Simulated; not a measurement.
```
! title: Al(111) + 4 layers Os(0001) / 4.0 Å vacuum / Al(111): current against voltage
! method: plane-wave DFT, PBE, PAW files; density and current solved under bias between two reservoirs (Landauer), atoms on ideal sites; PAW set soft_1 (and 1 further level or step)
! program: unnamed code
! settings of one run: cutoff 420 eV, 8×8×1 k-mesh, Fermi-Dirac occupations, smearing width 0.1 eV, lead face Al(111), overlayer Os(0001), overlayer layers 4, gap 4 A, plane to plane, PAW set soft 1
! cost: 1 run, 3.8 min in all on 4 threads of Intel Xeon Platinum 8375C at 2.90GHz (Ice Lake), shared host (the runs of this entry)
! notes: The program’s warnings: xc potential rough in thin density. Spin-orbit coupling is left out, which matters for Os.
! conductance at 0 V: 1.0e14 S/m²
! current density at -1 V: -1.70e14 A/m²
! current density at -0.5 V: -7.24e13 A/m²
! current density at 0.5 V: 6.03e13 A/m²
! current density at 1 V: 1.35e14 A/m²
! voltage drop at 1 V: 0.916 V
CELL_PARAMETERS angstrom
2.86235 0.00000 0.00000
-1.43117 2.47887 0.00000
0.00000 0.00000 72.80773
ATOMIC_POSITIONS crystal
Al 0.00000 0.00000 0.09614
Al 0.33333 0.66667 0.12824
Al 0.66667 0.33333 0.16034
Al 0.00000 0.00000 0.19244
Al 0.33333 0.66667 0.22454
Al 0.66667 0.33333 0.25664
Al 0.00000 0.00000 0.28874
Al 0.33333 0.66667 0.32084
Al 0.66667 0.33333 0.35294
Al 0.00000 0.00000 0.38504
Al 0.33333 0.66667 0.41714
Os 0.66667 0.33333 0.44672
Os 0.33333 0.66667 0.47379
Os 0.66667 0.33333 0.50086
Os 0.33333 0.66667 0.52792
Al 0.33333 0.66667 0.58286
Al 0.66667 0.33333 0.61496
Al 0.00000 0.00000 0.64706
Al 0.33333 0.66667 0.67916
Al 0.66667 0.33333 0.71126
Al 0.00000 0.00000 0.74336
Al 0.33333 0.66667 0.77546
Al 0.66667 0.33333 0.80756
Al 0.00000 0.00000 0.83966
Al 0.33333 0.66667 0.87176
Al 0.66667 0.33333 0.90386
```

[Logs are printed without paths, hosts, clocks, repeated set-up lines and the standing remarks that a program may print on its own settings, such as how far it seeks lower states.]

[Hosts, paths, dates, database ids (printed as entryN), source tags and the programs' standing remarks are cut or masked in the printed files.]
